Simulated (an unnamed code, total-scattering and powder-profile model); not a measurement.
# NaBe₆Ni: what the settings do to G(r)

Space group Amm2 (no. 38), a = 3.7694 Å, b = 5.4547 Å, c = 7.7618 Å.

| site | atom | x | y | z |
| --- | --- | --- | --- | --- |
| 2a | Ni | 0 | 1/2 | 0.4007 |
| 2b | Na | 1/2 | 1/2 | 0.0798 |
| 2b | Be | 1/2 | 1/2 | 0.6341 |
| 4e | Be | 1/2 | 0.7910 | 0.8492 |
| 2a | Be | 0 | 1/2 | 0.8655 |
| 4d | Be | 0 | 0.7748 | 0.1489 |

The structure is made up (other elements in a known structure type) and was relaxed with DFT (PBE) in that symmetry; it need not be stable.

G(r) = 4πr[ρ(r) − ρ₀] is calculated in real space: each pair gives a Gaussian of variance (Ui + Uj)(1 − δ₂/r² + Qbroad²r²) and weight bi bj/⟨b⟩², damped by exp(−(Qdamp r)²/2) and cut at Qmax. Base settings: neutron weights, Uiso Ni 0.0108, Na 0.0115, Be 0.0166 Å², Qmax 35 Å⁻¹, Qdamp 0.017 Å⁻¹, Qbroad 0.02 Å⁻¹, δ₂ 2.5 Å², r up to 8.0 Å.

Maxima of clear prominence from the shortest distance on (24 at most), r in Å (G in Å⁻²): 2.36 (5.8), 3.81 (0.6), 4.51 (4.9), 6.01 (4.8), 6.95 (0.2).

Change: Qmax removed.

Maxima: 2.36 (5.8), 3.81 (0.6), 4.51 (4.9), 6.01 (4.8), 6.95 (0.2). Against the base, the maximum nearest 2.36 Å goes from 5.8 to 5.8 Å⁻² (shells may merge or split there), the r.m.s. of G beyond 5.6 Å goes from 2.57 to 2.57 and the largest change of G is -0.0 Å⁻², at 2.3 Å. Qmax sets the resolution: a lower cut widens all peaks alike and adds ripples of period 2π/Qmax.

Change: Qmax to 12.

Maxima: 2.38 (5.9), 3.79 (0.6), 4.52 (5.0), 6.00 (4.6), 6.93 (0.0). Against the base, the maximum nearest 2.36 Å goes from 5.8 to 5.9 Å⁻² (shells may merge or split there), the r.m.s. of G beyond 5.6 Å goes from 2.57 to 2.57, the largest change of G is -0.2 Å⁻², at 2.2 Å and the ripple well below the shortest distance goes from 0.00 to 0.05. Qmax sets the resolution: a lower cut widens all peaks alike and adds ripples of period 2π/Qmax.

Change: Qdamp to 0.005.

Maxima: 2.36 (5.8), 3.81 (0.6), 4.51 (4.9), 6.01 (4.8), 6.95 (0.2). Against the base, the maximum nearest 2.36 Å goes from 5.8 to 5.8 Å⁻² (shells may merge or split there), the r.m.s. of G beyond 5.6 Å goes from 2.57 to 2.59 and the largest change of G is +0.0 Å⁻², at 8.0 Å. Qdamp scales G by exp(−(Qdamp r)²/2), so it lowers the near peaks least.

Change: δ₂ to 0.

Maxima: 2.39 (4.9), 3.82 (0.4), 4.52 (4.7), 6.01 (4.6), 6.95 (0.1). Against the base, the maximum nearest 2.36 Å goes from 5.8 to 4.9 Å⁻² (shells may merge or split there), the r.m.s. of G beyond 5.6 Å goes from 2.57 to 2.52 and the largest change of G is -1.0 Å⁻², at 2.3 Å. δ₂ narrows mostly the nearest peaks, as correlated motion does.

**Question.** One more setting was changed from the base, and the maxima became 2.33 (3.7), 3.10 (-1.2), 3.68 (2.6), 4.68 (4.0), 6.06 (7.1), 7.10 (-1.3). Which, and how?

Against the base, the maximum nearest 2.36 Å goes from 5.8 to 3.7 Å⁻² (shells may merge or split there), the r.m.s. of G beyond 5.6 Å goes from 2.57 to 2.88 and the largest change of G is -3.1 Å⁻², at 8.0 Å. The change: the radiation to x-rays. Distances stay, weights change with bi bj.

Measured cost of a run of the study that this comes from (unnamed code, cell relaxation, PBE, spin-polarised, NaBe6Ni, 8 atoms, k-mesh 7×6×6, cutoff 420 eV): 2.1 min on 4 threads of Intel Xeon at 2.80GHz (Skylake/Cascade Lake), shared host.

[A formula made up here can match a known compound.]
